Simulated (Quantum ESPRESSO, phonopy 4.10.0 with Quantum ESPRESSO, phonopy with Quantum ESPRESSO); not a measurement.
# WS2, 3 layers: zone-centre modes from displaced atoms

Is this structure of WS2, 3 layers stable at the zone centre?

Main program and level: Quantum ESPRESSO 7.5; DFT PBEsol+D3(BJ), plane waves, GBRV ultrasoft pseudopotentials (first level).

## 1. Starting point

The cell holds 9 atoms: 3 W and 6 S. Its edges and angles: a = 3.155 Å, b = 3.155 Å, c = 30.460 Å, α = 90.0°, β = 90.0°, γ = 120.0°. Vacuum lies along c.

Structure file:

```cif
data_structure
_symmetry_space_group_name_H-M 'P 1'
_symmetry_Int_Tables_number 1
_cell_length_a 3.1550
_cell_length_b 3.1550
_cell_length_c 30.4600
_cell_angle_alpha 90.000
_cell_angle_beta 90.000
_cell_angle_gamma 120.000
_cell_volume 262.58
loop_
_atom_site_label
_atom_site_type_symbol
_atom_site_fract_x
_atom_site_fract_y
_atom_site_fract_z
_atom_site_occupancy
W1 W 0.33333 0.66667 0.29777 1
W2 W 0.66667 0.33333 0.50000 1
W3 W 0.33333 0.66667 0.70223 1
S4 S 0.66667 0.33333 0.34931 1
S5 S 0.66667 0.33333 0.24622 1
S6 S 0.33333 0.66667 0.55154 1
S7 S 0.33333 0.66667 0.44846 1
S8 S 0.66667 0.33333 0.75378 1
S9 S 0.66667 0.33333 0.65069 1
```

## 2. Relaxing the cell, Quantum ESPRESSO PBEsol+D3(BJ)

A level has its own equilibrium cell, which is sought here; levels that aren't relaxed below take the first one's cell. Plane waves with GBRV ultrasoft potentials: the basis doesn't move with the atoms and converges with the cutoff.

relax.py reads:

```python
import os
import numpy as np
from ase.io import read, write
from ase.calculators.espresso import Espresso, EspressoProfile
from ase.constraints import FixSymmetry
from ase.optimize import BFGS
from ase.filters import FrechetCellFilter

def calculator(label):
    return Espresso(profile=EspressoProfile(command='mpirun -n 4 pw.x -nk 4', pseudo_dir=os.path.abspath('pseudo')), directory=label,
                    pseudopotentials={'W': 'W.upf', 'S': 'S.upf'}, kpts=(9, 9, 1),
                    input_data=dict(ecutwfc=54.0, ecutrho=324.0, occupations='smearing', smearing='gaussian', degauss=0.002, conv_thr=1e-10,
                                    mixing_beta=0.7, electron_maxstep=200, tprnfor=True, tstress=True, disk_io='none', vdw_corr='dft-d3', dftd3_version=4))

atoms = read('POSCAR')
atoms.set_constraint(FixSymmetry(atoms, symprec=1e-3))
atoms.calc = calculator('relax')
opt = BFGS(FrechetCellFilter(atoms, mask=[1, 1, 0, 0, 0, 1]), trajectory='relax.traj')
if not opt.run(fmax=0.002, steps=80):
    raise RuntimeError('relaxation not converged')
print('cell', atoms.cell.cellpar().round(4), 'volume per atom', round(atoms.get_volume() / len(atoms), 4))
```

POSCAR reads:

```
W  S 
 1.0000000000000000
     1.5774999999999999   -2.7323101489399035    0.0000000000000000
     1.5774999999999999    2.7323101489399035    0.0000000000000000
     0.0000000000000000    0.0000000000000000   30.4600000000000009
 W   S  
   3   6
Direct
  0.3333333333333333  0.6666666666666666  0.2977675640183847
  0.6666666666666666  0.3333333333333334  0.4999999999999999
  0.3333333333333333  0.6666666666666666  0.7022324359816152
  0.6666666666666666  0.3333333333333334  0.3493105712409718
  0.6666666666666666  0.3333333333333334  0.2462245567957977
  0.3333333333333333  0.6666666666666666  0.5515430072225870
  0.3333333333333333  0.6666666666666666  0.4484569927774130
  0.6666666666666666  0.3333333333333334  0.7537754432042022
  0.6666666666666666  0.3333333333333334  0.6506894287590281
```

Started as:

```
$ python relax.py
```

The log of the run:

```text
[banners, grids, parts of the stress and lines that vanish by symmetry left out]
[clock times left out]
Step          Energy          fmax
BFGS:    0    -8462.852209        0.421449
BFGS:    1    -8462.858127        0.380892
BFGS:    2    -8462.876748        0.247937
BFGS:    3    -8462.880770        0.251851
[...]
BFGS:   16    -8462.925909        0.003072
BFGS:   17    -8462.925915        0.000367
cell [  3.1219   3.1219  30.46    90.      90.     120.    ] volume per atom 28.5657
```

Wall time 27 min (4 MPI ranks of Arm Neoverse V2, shared host).

Step by step:

```csv
step,energy less that of the first step (eV),largest force (eV/Å),volume (Å³)
1,0.0000,0.1681,262.58
2,-0.0059,0.1177,262.23
3,-0.0245,0.2479,259.94
4,-0.0286,0.2519,259.34
5,-0.0427,0.1271,256.49
6,-0.0439,0.0576,256.30
7,-0.0442,0.0507,256.38
8,-0.0445,0.0719,256.46
9,-0.0457,0.1192,256.65
10,-0.0481,0.1821,256.91
11,-0.0534,0.2592,257.29
12,-0.0617,0.2983,257.67
13,-0.0690,0.2183,257.69
14,-0.0733,0.0566,257.35
15,-0.0737,0.0228,257.12
16,-0.0737,0.0154,257.09
17,-0.0737,0.0031,257.08
18,-0.0737,0.0002,257.09
```

```csv
cell as run,before,after,change
a (Å),3.155,3.122,-1.1 %
b (Å),3.155,3.122,-1.1 %
```

The atoms that moved most (Å, along periodic axes as changes of fractional coordinates times the final cell, across vacuum about the mean position):

```csv
atom,dx,dy,dz,length
S4,0.000,0.000,0.237,0.237
S9,0.000,0.000,-0.237,0.237
W3,0.000,0.000,-0.234,0.234
W1,0.000,0.000,0.234,0.234
S8,0.000,0.000,-0.230,0.230
S5,0.000,0.000,0.230,0.230
```

Final coordinates:

```
W S
1.0
     1.56093   -2.70361    0.00000
     1.56093    2.70361    0.00000
     0.00000    0.00000   30.46000
W S
3 6
Direct
  0.33333 0.66667 0.30544
  0.66667 0.33333 0.50000
  0.33333 0.66667 0.69456
  0.66667 0.33333 0.35708
  0.66667 0.33333 0.25377
  0.33333 0.66667 0.55162
  0.33333 0.66667 0.44838
  0.66667 0.33333 0.74623
  0.66667 0.33333 0.64292
```

Numbers from this step:

| Property | Result |
| --- | --- |
| area per atom | 0.938 Å² |

The cutoff is raised for this step, since the stress converges more slowly than the forces and a low one would shrink the cell.

## 3. Forces on displaced atoms, Quantum ESPRESSO PBEsol+D3(BJ) (own cell)

At the zone centre all cells move alike, so single atoms of the unit cell are moved, by 0.02 Å along the few directions that symmetry leaves unlike.

forces.py reads:

```python
import os
import numpy as np
from ase.io import read, write
from ase.calculators.espresso import Espresso, EspressoProfile
from glob import glob

def calculator(label):
    return Espresso(profile=EspressoProfile(command='mpirun -n 4 pw.x -nk 4', pseudo_dir=os.path.abspath('pseudo')), directory=label,
                    pseudopotentials={'W': 'W.upf', 'S': 'S.upf'}, kpts=(9, 9, 1),
                    input_data=dict(ecutwfc=40.0, ecutrho=240.0, occupations='smearing', smearing='gaussian', degauss=0.002, conv_thr=1e-10,
                                    mixing_beta=0.7, electron_maxstep=200, tprnfor=True, tstress=False, disk_io='none', vdw_corr='dft-d3', dftd3_version=4))

forces = []
for name in sorted(glob('POSCAR-*')):
    atoms = read(name, format='vasp')
    atoms.calc = calculator(name.replace('POSCAR', 'disp'))
    forces.append(atoms.get_forces())
    print(name, 'energy', round(atoms.get_potential_energy(), 6), 'eV  largest force', round(float(abs(forces[-1]).max()), 5), 'eV/A', flush=True)
np.save('forces.npy', np.array(forces))
```

POSCAR reads:

```
W  S 
 1.0000000000000000
     1.5609301961119360   -2.7036104067343247    0.0000000000000000
     1.5609301961119360    2.7036104067343247    0.0000000000000000
     0.0000000000000000    0.0000000000000000   30.4600000000000009
 W   S  
   3   6
Direct
  0.3333333333333333  0.6666666666666666  0.3054356999999999
  0.6666666666666667  0.3333333333333334  0.4999999999999999
  0.3333333333333333  0.6666666666666666  0.6945642999999999
  0.6666666666666667  0.3333333333333334  0.3570836999999999
  0.6666666666666667  0.3333333333333334  0.2537658000000000
  0.3333333333333333  0.6666666666666666  0.5516226000000000
  0.3333333333333333  0.6666666666666666  0.4483773999999999
  0.6666666666666667  0.3333333333333334  0.7462342000000000
  0.6666666666666667  0.3333333333333334  0.6429162999999999
```

displace.py reads:

```python
import phonopy
from phonopy.interface.calculator import read_crystal_structure, write_supercells_with_displacements

cell, info = read_crystal_structure('POSCAR', interface_mode='vasp')
ph = phonopy.Phonopy(cell, supercell_matrix=[1, 1, 1], primitive_matrix='P')
ph.generate_displacements(distance=0.02, is_diagonal=False)
write_supercells_with_displacements('vasp', ph.supercell, ph.supercells_with_displacements)
ph.save('phonopy_disp.yaml')
print(len(ph.supercells_with_displacements), 'displaced supercells of', len(ph.supercell), 'atoms')
```

Started as:

```
$ python displace.py
$ python forces.py
```

The log of the run:

```text
[banners, grids, parts of the stress and lines that vanish by symmetry left out]
POSCAR-001 energy -8462.692757 eV  largest force 0.39216 eV/A
POSCAR-002 energy -8462.690436 eV  largest force 0.68394 eV/A
[...]
POSCAR-013 energy -8462.693544 eV  largest force 0.3741 eV/A
POSCAR-014 energy -8462.693284 eV  largest force 0.39784 eV/A
```

It took 22 min on 4 MPI ranks.

The largest force components lie between 0.19 and 0.69 eV/Å. The forces are taken at 40 Ry, well under the cutoff of the relaxation, so they carry a larger basis error.

## 4. Force constants by phonopy, Quantum ESPRESSO PBEsol+D3(BJ) (own cell)

Forces over shifts give the constants, symmetry fills in the rest, and the drift of the forces is removed so that the acoustic modes vanish at Γ.

phonons.py reads:

```python
import numpy as np
import phonopy

ph = phonopy.load('phonopy_disp.yaml', produce_fc=False, is_nac=False)
f = np.load('forces.npy')
ph.forces = f - f.mean(axis=1, keepdims=True)
ph.produce_force_constants()
ph.symmetrize_force_constants()
ph.run_qpoints([[0, 0, 0]])
print('THz', np.round(ph.qpoints.frequencies[0], 3))
ph.set_irreps([0, 0, 0], degeneracy_tolerance=0.05)
ph.show_irreps()
```

Started as:

```
$ python phonons.py
```

The log of the run:

```text
THz [ 0.     0.     0.     0.539  0.539  0.902  0.917  0.917  1.54   8.929
  8.929  8.966  8.966  9.023  9.023 10.747 10.747 10.764 10.764 10.764
 10.764 12.563 12.628 12.76  13.234 13.302 13.356]

-------------------------------
  Irreducible representations
-------------------------------
q-point: [0. 0. 0.]
Point group: -6m2
Point group at q-point: -6m2

Original rotation matrices:

     1         2         3         4         5         6
 --------  --------  --------  --------  --------  --------
  1  0  0  -1  1  0   0 -1  0   1  0  0  -1  1  0   0 -1  0
  0  1  0  -1  0  0   1 -1  0   0  1  0  -1  0  0   1 -1  0
  0  0  1   0  0 -1   0  0  1   0  0 -1   0  0  1   0  0 -1

     7         8         9        10        11        12
 --------  --------  --------  --------  --------  --------
  0 -1  0   1  0  0  -1  1  0   0 -1  0   1  0  0  -1  1  0
 -1  0  0   1 -1  0   0  1  0  -1  0  0   1 -1  0   0  1  0
  0  0 -1   0  0  1   0  0 -1   0  0  1   0  0 -1   0  0  1

Transformation matrix:

 1.000  0.000  0.000
 0.000  1.000  0.000
 0.000  0.000  1.000

Rotation matrices after transformation matrix:

     E        S3        C3        sgh       C3        S3
 --------  --------  --------  --------  --------  --------
  1  0  0  -1  1  0   0 -1  0   1  0  0  -1  1  0   0 -1  0
  0  1  0  -1  0  0   1 -1  0   0  1  0  -1  0  0   1 -1  0
  0  0  1   0  0 -1   0  0  1   0  0 -1   0  0  1   0  0 -1

    C'2       sgv       C'2       sgv       C'2       sgv
 --------  --------  --------  --------  --------  --------
  0 -1  0   1  0  0  -1  1  0   0 -1  0   1  0  0  -1  1  0
 -1  0  0   1 -1  0   0  1  0  -1  0  0   1 -1  0   0  1  0
  0  0 -1   0  0  1   0  0 -1   0  0  1   0  0 -1   0  0  1

Character table:

  1 (  -0.000): Not found. Try adjusting tolerance value in IRREPS.
    ( 3,   0.0) ( 2, 180.0) ( 0,   0.0) ( 1,   0.0) ( 0,   0.0) ( 2, 180.0)
    ( 1, 180.0) ( 1,   0.0) ( 1, 180.0) ( 1,   0.0) ( 1, 180.0) ( 1,   0.0)

  4 (   0.539): E''
    ( 2,   0.0) ( 1,   0.0) ( 1, 180.0) ( 2, 180.0) ( 1, 180.0) ( 1,   0.0)
    ( 0,   0.0) ( 0,   0.0) ( 0,   0.0) ( 0,   0.0) ( 0,   0.0) ( 0,   0.0)

  6 (   0.902): Not found. Try adjusting tolerance value in IRREPS.
    ( 3,   0.0) ( 0,   0.0) ( 0,   0.0) ( 3,   0.0) ( 0,   0.0) ( 0,   0.0)
    ( 1,   0.0) ( 1,   0.0) ( 1,   0.0) ( 1,   0.0) ( 1,   0.0) ( 1,   0.0)

  9 (   1.540): A2''
    ( 1,   0.0) ( 1, 180.0) ( 1,   0.0) ( 1, 180.0) ( 1,   0.0) ( 1, 180.0)
    ( 1, 180.0) ( 1,   0.0) ( 1, 180.0) ( 1,   0.0) ( 1, 180.0) ( 1,   0.0)

 10 (   8.929): Not found. Try adjusting tolerance value in IRREPS.
    ( 4,   0.0) ( 0,   0.0) ( 2, 180.0) ( 0,   0.0) ( 2, 180.0) ( 0,   0.0)
    ( 0,   0.0) ( 0,   0.0) ( 0,   0.0) ( 0,   0.0) ( 0,   0.0) ( 0,   0.0)

 14 (   9.023): E''
    ( 2,   0.0) ( 1,   0.0) ( 1, 180.0) ( 2, 180.0) ( 1, 180.0) ( 1,   0.0)
    ( 0,   0.0) ( 0,   0.0) ( 0,   0.0) ( 0,   0.0) ( 0,   0.0) ( 0,   0.0)

 16 (  10.747): Not found. Try adjusting tolerance value in IRREPS.
    ( 6,   0.0) ( 1, 180.0) ( 3, 180.0) ( 2,   0.0) ( 3, 180.0) ( 1, 180.0)
    ( 0,   0.0) ( 0,   0.0) ( 0,   0.0) ( 0,   0.0) ( 0,   0.0) ( 0,   0.0)

 22 (  12.563): A1'
    ( 1,   0.0) ( 1,   0.0) ( 1,   0.0) ( 1,   0.0) ( 1,   0.0) ( 1,   0.0)
    ( 1,   0.0) ( 1,   0.0) ( 1,   0.0) ( 1,   0.0) ( 1,   0.0) ( 1,   0.0)

 23 (  12.628): A2''
    ( 1,   0.0) ( 1, 180.0) ( 1,   0.0) ( 1, 180.0) ( 1,   0.0) ( 1, 180.0)
    ( 1, 180.0) ( 1,   0.0) ( 1, 180.0) ( 1,   0.0) ( 1, 180.0) ( 1,   0.0)

 24 (  12.760): A1'
    ( 1,   0.0) ( 1,   0.0) ( 1,   0.0) ( 1,   0.0) ( 1,   0.0) ( 1,   0.0)
    ( 1,   0.0) ( 1,   0.0) ( 1,   0.0) ( 1,   0.0) ( 1,   0.0) ( 1,   0.0)

 25 (  13.234): A2''
    ( 1,   0.0) ( 1, 180.0) ( 1,   0.0) ( 1, 180.0) ( 1,   0.0) ( 1, 180.0)
    ( 1, 180.0) ( 1,   0.0) ( 1, 180.0) ( 1,   0.0) ( 1, 180.0) ( 1,   0.0)

 26 (  13.302): A1'
    ( 1,   0.0) ( 1,   0.0) ( 1,   0.0) ( 1,   0.0) ( 1,   0.0) ( 1,   0.0)
    ( 1,   0.0) ( 1,   0.0) ( 1,   0.0) ( 1,   0.0) ( 1,   0.0) ( 1,   0.0)

 27 (  13.356): A2''
    ( 1,   0.0) ( 1, 180.0) ( 1,   0.0) ( 1, 180.0) ( 1,   0.0) ( 1, 180.0)
    ( 1, 180.0) ( 1,   0.0) ( 1, 180.0) ( 1,   0.0) ( 1, 180.0) ( 1,   0.0)
```

Worked out from the results:

| Quantity | Value |
| --- | --- |
| highest optical zone-centre mode (no LO-TO term) | 445.5 cm⁻¹ |
| lowest optical zone-centre mode | 17.99 cm⁻¹ |

No LO-TO term; unit eigenvectors of the mass-weighted matrix. The modes at Γ (shares of kinetic energy by element, %):

```csv
mode,frequency (cm⁻¹),W %,S %
1,0.0,74,26
2,0.0,74,26
3,0.0,74,26
4,18.0,74,26
5,18.0,74,26
6,30.1,75,25
7,30.6,75,25
8,30.6,75,25
9,51.4,75,25
10,297.9,0,100
11,297.9,0,100
12,299.1,0,100
13,299.1,0,100
14,301.0,0,100
15,301.0,0,100
16,358.5,26,74
17,358.5,26,74
18,359.0,26,74
19,359.0,26,74
20,359.1,26,74
21,359.1,26,74
22,419.1,0,100
23,421.2,0,100
24,425.6,1,99
25,441.4,26,74
26,443.7,25,75
27,445.5,24,76
```

Displacements in mode 5 (18.0 cm⁻¹), the largest set to 1:
```
W1   0.55 -0.99  0.00
W2   0.00  0.00  0.00
W3  -0.55  0.99  0.00
S4   0.54 -0.98  0.00
S5   0.55 -1.00  0.00
S6  -0.01  0.02  0.00
S7   0.01 -0.02  0.00
S8  -0.55  1.00  0.00
S9  -0.54  0.98  0.00
```

Displacements in mode 16 (358.5 cm⁻¹), the largest set to 1:
```
W1   0.00  0.00  0.00
W2   0.01 -0.35  0.00
W3   0.00  0.00  0.00
S4   0.00 -0.01  0.00
S5   0.00  0.00  0.00
S6  -0.02  1.00  0.00
S7  -0.02  1.00  0.00
S8   0.00  0.00  0.00
S9   0.00 -0.01  0.00
```

The lowest optical mode at Γ lies at 18 cm⁻¹. The 6 lowest optical modes, in which whole layers slide or breathe, lie at 18, 30, 31 and 51 cm⁻¹.

## 5. Relaxing the cell, Quantum ESPRESSO PBEsol+D2

A level has its own equilibrium cell, which is sought here; levels that aren't relaxed below take the first one's cell. Plane waves with GBRV ultrasoft potentials: the basis doesn't move with the atoms and converges with the cutoff.

The potential files stay those of the level before.

This step: DFT PBEsol+D2, plane waves, GBRV ultrasoft pseudopotentials (Quantum ESPRESSO 7.5).

relax.py, as its differences from that of step 2:

```diff
@@ -12,3 +12,3 @@
                     input_data=dict(ecutwfc=54.0, ecutrho=324.0, occupations='smearing', smearing='gaussian', degauss=0.002, conv_thr=1e-10,
-                                    mixing_beta=0.7, electron_maxstep=200, tprnfor=True, tstress=True, disk_io='none', vdw_corr='dft-d3', dftd3_version=4))
+                                    mixing_beta=0.7, electron_maxstep=200, tprnfor=True, tstress=True, disk_io='none', vdw_corr='grimme-d2'))
```

POSCAR is that of step 3.

Started as:

```
$ python relax.py
```

The log of the run:

```text
[banners, grids, parts of the stress and lines that vanish by symmetry left out]
[clock times left out]
Step          Energy          fmax
BFGS:    0    -8463.255925        0.133421
BFGS:    1    -8463.256713        0.130906
BFGS:    2    -8463.260119        0.119050
BFGS:    3    -8463.261619        0.111170
[...]
BFGS:   16    -8463.265061        0.002027
BFGS:   17    -8463.265061        0.001479
cell [  3.1387   3.1387  30.46    90.      90.     120.    ] volume per atom 28.8746
```

Run time: 28 min. Hardware: 4 MPI ranks; 1.8 h of CPU time.

The steps of the relaxation:

```csv
step,energy less that of the first step (eV),largest force (eV/Å),volume (Å³)
1,0.0000,0.0647,257.09
2,-0.0008,0.0477,257.20
3,-0.0042,0.1191,258.06
4,-0.0057,0.1112,258.63
5,-0.0073,0.0754,259.46
6,-0.0077,0.0463,259.72
7,-0.0079,0.0321,259.79
8,-0.0079,0.0209,259.79
9,-0.0079,0.0138,259.78
10,-0.0080,0.0215,259.78
11,-0.0080,0.0323,259.79
12,-0.0082,0.0567,259.81
13,-0.0084,0.0774,259.83
14,-0.0088,0.0810,259.87
15,-0.0091,0.0457,259.89
16,-0.0091,0.0086,259.88
17,-0.0091,0.0020,259.87
18,-0.0091,0.0015,259.87
```

```csv
cell as run,before,after,change
a (Å),3.122,3.139,+0.5 %
b (Å),3.122,3.139,+0.5 %
```

The atoms that moved most (Å, along periodic axes as changes of fractional coordinates times the final cell, across vacuum about the mean position):

```csv
atom,dx,dy,dz,length
S5,0.000,0.000,0.051,0.051
S8,0.000,0.000,-0.051,0.051
W1,0.000,0.000,0.044,0.044
W3,0.000,0.000,-0.044,0.044
S4,0.000,0.000,0.034,0.034
S9,0.000,0.000,-0.034,0.034
S7,0.000,0.000,0.010,0.010
S6,0.000,0.000,-0.010,0.010
```

The relaxed structure:

```
W S
1.0
     1.56935   -2.71819    0.00000
     1.56935    2.71819    0.00000
     0.00000    0.00000   30.46000
W S
3 6
Cartesian
  1.5693 0.9061 9.3477
  1.5693 -0.9061 15.2300
  1.5693 0.9061 21.1123
  1.5693 -0.9061 10.9104
  1.5693 -0.9061 7.7810
  1.5693 0.9061 16.7924
  1.5693 0.9061 13.6676
  1.5693 -0.9061 22.6790
  1.5693 -0.9061 19.5496
```

Numbers from this step:

```yaml
area_per_atom: 0.948 Å²
```

The cutoff is raised for this step, since the stress converges more slowly than the forces and a low one would shrink the cell.

## 6. Displaced cells, Quantum ESPRESSO PBEsol+D2 (own cell)

forces.py, as its differences from that of step 3:

```diff
@@ -10,3 +10,3 @@
                     input_data=dict(ecutwfc=40.0, ecutrho=240.0, occupations='smearing', smearing='gaussian', degauss=0.002, conv_thr=1e-10,
-                                    mixing_beta=0.7, electron_maxstep=200, tprnfor=True, tstress=False, disk_io='none', vdw_corr='dft-d3', dftd3_version=4))
+                                    mixing_beta=0.7, electron_maxstep=200, tprnfor=True, tstress=False, disk_io='none', vdw_corr='grimme-d2'))
```

POSCAR reads:

```
W  S 
 1.0000000000000000
     1.5693466944890326   -2.7181882095452763    0.0000000000000000
     1.5693466944890326    2.7181882095452763    0.0000000000000000
     0.0000000000000000    0.0000000000000000   30.4600000000000009
 W   S  
   3   6
Direct
  0.3333333333333331  0.6666666666666665  0.3068854000000000
  0.6666666666666665  0.3333333333333333  0.4999999999999999
  0.3333333333333331  0.6666666666666665  0.6931145999999999
  0.6666666666666665  0.3333333333333333  0.3581864000000000
  0.6666666666666665  0.3333333333333333  0.2554508000000000
  0.3333333333333331  0.6666666666666665  0.5512928000000000
  0.3333333333333331  0.6666666666666665  0.4487071999999999
  0.6666666666666665  0.3333333333333333  0.7445491999999999
  0.6666666666666665  0.3333333333333333  0.6418135999999999
```

displace.py is that of step 3.

Started as:

```
$ python displace.py
$ python forces.py
```

The log of the run:

```text
[banners, grids, parts of the stress and lines that vanish by symmetry left out]
POSCAR-001 energy -8463.031553 eV  largest force 0.3884 eV/A
POSCAR-002 energy -8463.029266 eV  largest force 0.67685 eV/A
[...]
POSCAR-013 energy -8463.032271 eV  largest force 0.37554 eV/A
POSCAR-014 energy -8463.032053 eV  largest force 0.39728 eV/A
```

It took 21 min on 4 MPI ranks; 86 min of CPU time.

The largest force components lie between 0.19 and 0.68 eV/Å. The forces are taken at 40 Ry, well under the cutoff of the relaxation, so they carry a larger basis error.

(Part 1 of 2 ends here.)

[Host names and launcher messages were left out of these logs when they were recorded.]

[Logs are printed without paths, hosts, clocks, repeated set-up lines and the standing remarks that a program may print on its own settings, such as how far it seeks lower states.]

[Hosts, paths, dates, database ids (printed as entryN), source tags and the programs' standing remarks are cut or masked in the printed files.]
